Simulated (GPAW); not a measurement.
Consider wurtzite (AlN)1-x(InN)x, x = 0.75.

```xyz
16
Lattice="6.8735 0.0000 0.0000 0.0000 5.9526 0.0000 0.0000 0.0000 5.5228" Properties=species:S:1:pos:R:3 pbc="T T T"
In    6.8129    0.0725    5.5198
N     6.7012    2.0724    0.8338
Al    6.8279    2.0064    2.7644
N     6.8470    0.2001    3.3633
In    1.6633    2.9504    0.0085
N     1.6938    4.9968    0.6233
In    1.6614    4.9700    2.7677
N     1.5654    2.8813    3.3508
In    3.4872    5.9450    0.0061
N     3.5848    2.0808    0.5890
In    3.4865    2.0134    2.7694
N     3.4542    5.9201    3.3847
Al    5.1957    2.9564    0.0025
N     5.1747    4.7626    0.6024
In    5.2090    4.8904    2.7583
N     5.3220    2.8902    3.5952
```

Absorber: atom 4, with 1 Al at 1.90 Å, 1 In at 2.15 Å and 2 In at 2.15 Å (distorted tetrahedral). Method: GPAW, LDA, excited-electron core hole (neutral cell), 16-atom cell with 5.5 Å between holes, 4×4×4 k points, dipole transitions, Gaussian full width 0.9 eV up to 4 eV, rising linearly to 3.5 eV at 25 eV.

Question: What does the N K edge look like?

Main maxima up to 24 eV above the zero (height): 5.5 eV (2.14), 7.9 eV (1.67) and 22.9 eV (1.07). A K edge sees empty p states on the absorber. The total-energy difference is 401.39 eV. One term is added: -7.76 eV, since the hole is spin-paired here and a spin-polarised one costs that much less in the free atom (computed apart). The photon energy is then 393.63 eV. The functional leaves an error in such absolute values: in the free atom LDA prices this hole 3.5 eV below PBE (computed apart), and PBE is itself good to a few eV.

The N K spectrum (energy from the bottom of the conduction band, which holds the excited electron; intensity scaled to a mean of 1 over the first 20 eV):

| E (eV) | isotropic | ε ∥ x | ε ∥ y | ε ∥ z |
| --- | --- | --- | --- | --- |
| -2.0 | 0.00 | 0.00 | 0.00 | 0.00 |
| -1.4 | 0.00 | 0.00 | 0.00 | 0.00 |
| -0.8 | 0.00 | 0.00 | 0.00 | 0.00 |
| -0.2 | 0.00 | 0.00 | 0.00 | 0.00 |
| 0.4 | 0.02 | 0.03 | 0.02 | 0.00 |
| 1.0 | 0.10 | 0.11 | 0.14 | 0.05 |
| 1.6 | 0.28 | 0.29 | 0.36 | 0.17 |
| 2.2 | 0.63 | 0.64 | 0.78 | 0.48 |
| 2.8 | 1.32 | 1.07 | 1.36 | 1.53 |
| 3.4 | 1.73 | 1.67 | 1.46 | 2.07 |
| 4.0 | 1.86 | 2.22 | 1.04 | 2.32 |
| 4.6 | 2.02 | 2.57 | 0.90 | 2.58 |
| 5.2 | 2.11 | 2.95 | 1.12 | 2.26 |
| 5.8 | 2.07 | 2.64 | 1.45 | 2.12 |
| 6.4 | 1.76 | 1.59 | 1.77 | 1.93 |
| 7.0 | 1.62 | 1.16 | 2.03 | 1.66 |
| 7.6 | 1.65 | 1.15 | 2.24 | 1.57 |
| 8.2 | 1.65 | 1.15 | 2.29 | 1.50 |
| 8.8 | 1.47 | 1.19 | 1.99 | 1.24 |
| 9.4 | 1.25 | 1.28 | 1.51 | 0.94 |
| 10.0 | 1.06 | 1.25 | 1.25 | 0.69 |
| 10.6 | 0.94 | 1.08 | 1.18 | 0.55 |
| 11.2 | 0.84 | 0.92 | 1.06 | 0.53 |
| 11.8 | 0.75 | 0.81 | 0.84 | 0.59 |
| 12.4 | 0.68 | 0.70 | 0.64 | 0.70 |
| 13.0 | 0.61 | 0.59 | 0.49 | 0.76 |
| 13.6 | 0.53 | 0.48 | 0.39 | 0.73 |
| 14.2 | 0.47 | 0.40 | 0.36 | 0.66 |
| 14.8 | 0.45 | 0.37 | 0.39 | 0.60 |
| 15.4 | 0.47 | 0.38 | 0.45 | 0.58 |
| 16.0 | 0.51 | 0.42 | 0.53 | 0.60 |
| 16.6 | 0.57 | 0.47 | 0.60 | 0.65 |
| 17.2 | 0.64 | 0.53 | 0.67 | 0.72 |
| 17.8 | 0.69 | 0.60 | 0.73 | 0.75 |
| 18.4 | 0.74 | 0.67 | 0.81 | 0.73 |
| 19.0 | 0.78 | 0.73 | 0.92 | 0.68 |
| 19.6 | 0.82 | 0.78 | 1.06 | 0.63 |
| 20.2 | 0.88 | 0.83 | 1.18 | 0.61 |
| 20.8 | 0.94 | 0.90 | 1.27 | 0.64 |
| 21.4 | 1.00 | 0.96 | 1.31 | 0.72 |
| 22.0 | 1.04 | 0.99 | 1.31 | 0.83 |
| 22.6 | 1.07 | 1.00 | 1.26 | 0.95 |
| 23.2 | 1.07 | 0.97 | 1.19 | 1.04 |
| 23.8 | 1.05 | 0.94 | 1.11 | 1.09 |
| 24.4 | 1.01 | 0.90 | 1.04 | 1.09 |
| 25.0 | 0.97 | 0.87 | 1.00 | 1.04 |
| 25.6 | 0.93 | 0.84 | 0.98 | 0.96 |
| 26.2 | 0.89 | 0.82 | 0.97 | 0.88 |
| 26.8 | 0.86 | 0.79 | 0.96 | 0.81 |
| 27.4 | 0.82 | 0.76 | 0.93 | 0.77 |
| 28.0 | 0.78 | 0.73 | 0.88 | 0.74 |
| 28.6 | 0.75 | 0.70 | 0.82 | 0.72 |

The holes are only 5.5 Å apart, so the shape is probably not converged with cell size; no larger cell was run here. The mesh is coarse (0.28 Å⁻¹ between points), so small maxima may be mesh ripples.

Measured cost of the runs behind these results (GPAW, LDA, AlIn3N4, 16 atoms, cutoff 500 eV), all on 4 MPI ranks of Arm Neoverse V1, shared host:

| run | k-mesh | spectrum's k-mesh | empty bands | core hole | wall time |
| --- | --- | --- | --- | --- | --- |
| SCF | 4×4×5 | – | – | – | 2.5 min |
| core-level spectrum | 3×3×3 | 4×4×4 | 117 | XCH | 4 min |

[Banner, clock and machine lines of the logs are left out without a mark of their own.]

[Logs are printed without paths, hosts, clocks, repeated set-up lines and the standing remarks that a program may print on its own settings, such as how far it seeks lower states.]

[Hosts, paths, dates, database ids (printed as entryN), source tags and the programs' standing remarks are cut or masked in the printed files.]

[Lists of maxima count a maximum above −3 eV only where it reaches 4 % of the highest in the window and stands out from its surroundings by 2 % of it (1.5 % where it reaches 55 %); shoulders and weaker maxima are passed over, and of the rest the first, up to two pre-edge ones and the few strongest are named.]
